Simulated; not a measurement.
## InAs monolayer: energy less the reference against strain, fitted and tested on a withheld row

System: InAs monolayer, 1 In and 1 As in the cell. From the study “InAs monolayer: modes against biaxial strain in the plane of the sheet”.

Method: DFT PBE, scalar-relativistic, plane waves, PAW; PAW set soft_1. Settings shared by all rows: cutoff 420 eV, 9×9×1 k-mesh. At strain (%) 5 the gap on the mesh is under 0.05 eV, where mesh and smearing no longer suit, so this member is left out. The starting cell was built on a prototype and not taken from a measurement. Only the zone centre was solved, so an instability at another wavevector cannot show here.

Energies are extrapolated to zero smearing, and E0 is that at rest; members with a gap under 0.05 eV are left out; the cell is clamped and the atoms are relaxed.

The table, with one value held back:

```
strain (%)  energy less the reference (meV/atom)
        -3                                 25.47
        -2                                 11.17
        -1                                  2.76
         0                                  0.00
         1                                  2.63
         2                                 10.31
         3                                     ?
         4                                 39.41
```

**Question.** Choose a law, fit it, and give the withheld energy less the reference (strain = 3 %).

**Law.** Counted from rest, the energy starts with the square of the strain, and a cubic term holds the first anharmonic part. In symbols, E = c2 x² + c3 x³, x in %, with energy less the reference in meV/atom.

**Fit.** Least squares on 6 rows gives c2 = 2.6747 and c3 = -0.052747.

```
strain (%)  computed     fit  computed − fit
        -3     25.47  25.496          -0.026
        -2     11.17  11.121           0.049
        -1      2.76   2.727           0.033
         1      2.63   2.622           0.008
         2     10.31  10.277           0.033
         4     39.41  39.419          -0.009
```

The cubic term is negative, so stretching costs less than compression of the same size.

**Prediction.** At strain = 3 % the law predicts 22.648 meV/atom. The computed value is 22.70 meV/atom, 0.052 above the prediction. The row lies between fitted rows, so this is an interpolation. The miss is 1.7 times the rms residual of the fit, 0.030.

Measured cost of this study's runs, whether or not they are used above (PBE, InAs, 2 atoms, k-mesh 9×9×1, cutoff 420 eV), all on 8 threads of Intel Xeon Platinum 8581C at 2.30GHz (Emerald Rapids), shared host:

| run | runs | wall time |
| --- | --- | --- |
| cell relaxation | 2 | 4.1 to 4.3 s each |
| DFPT phonons | 8 | 9.1 to 11 s each |
| relaxation of atoms | 7 | 3.3 to 4.4 s each |

[Logs are printed without paths, hosts, clocks, repeated set-up lines and the standing remarks that a program may print on its own settings, such as how far it seeks lower states.]

[Hosts, paths, dates, database ids (printed as entryN), source tags and the programs' standing remarks are cut or masked in the printed files.]
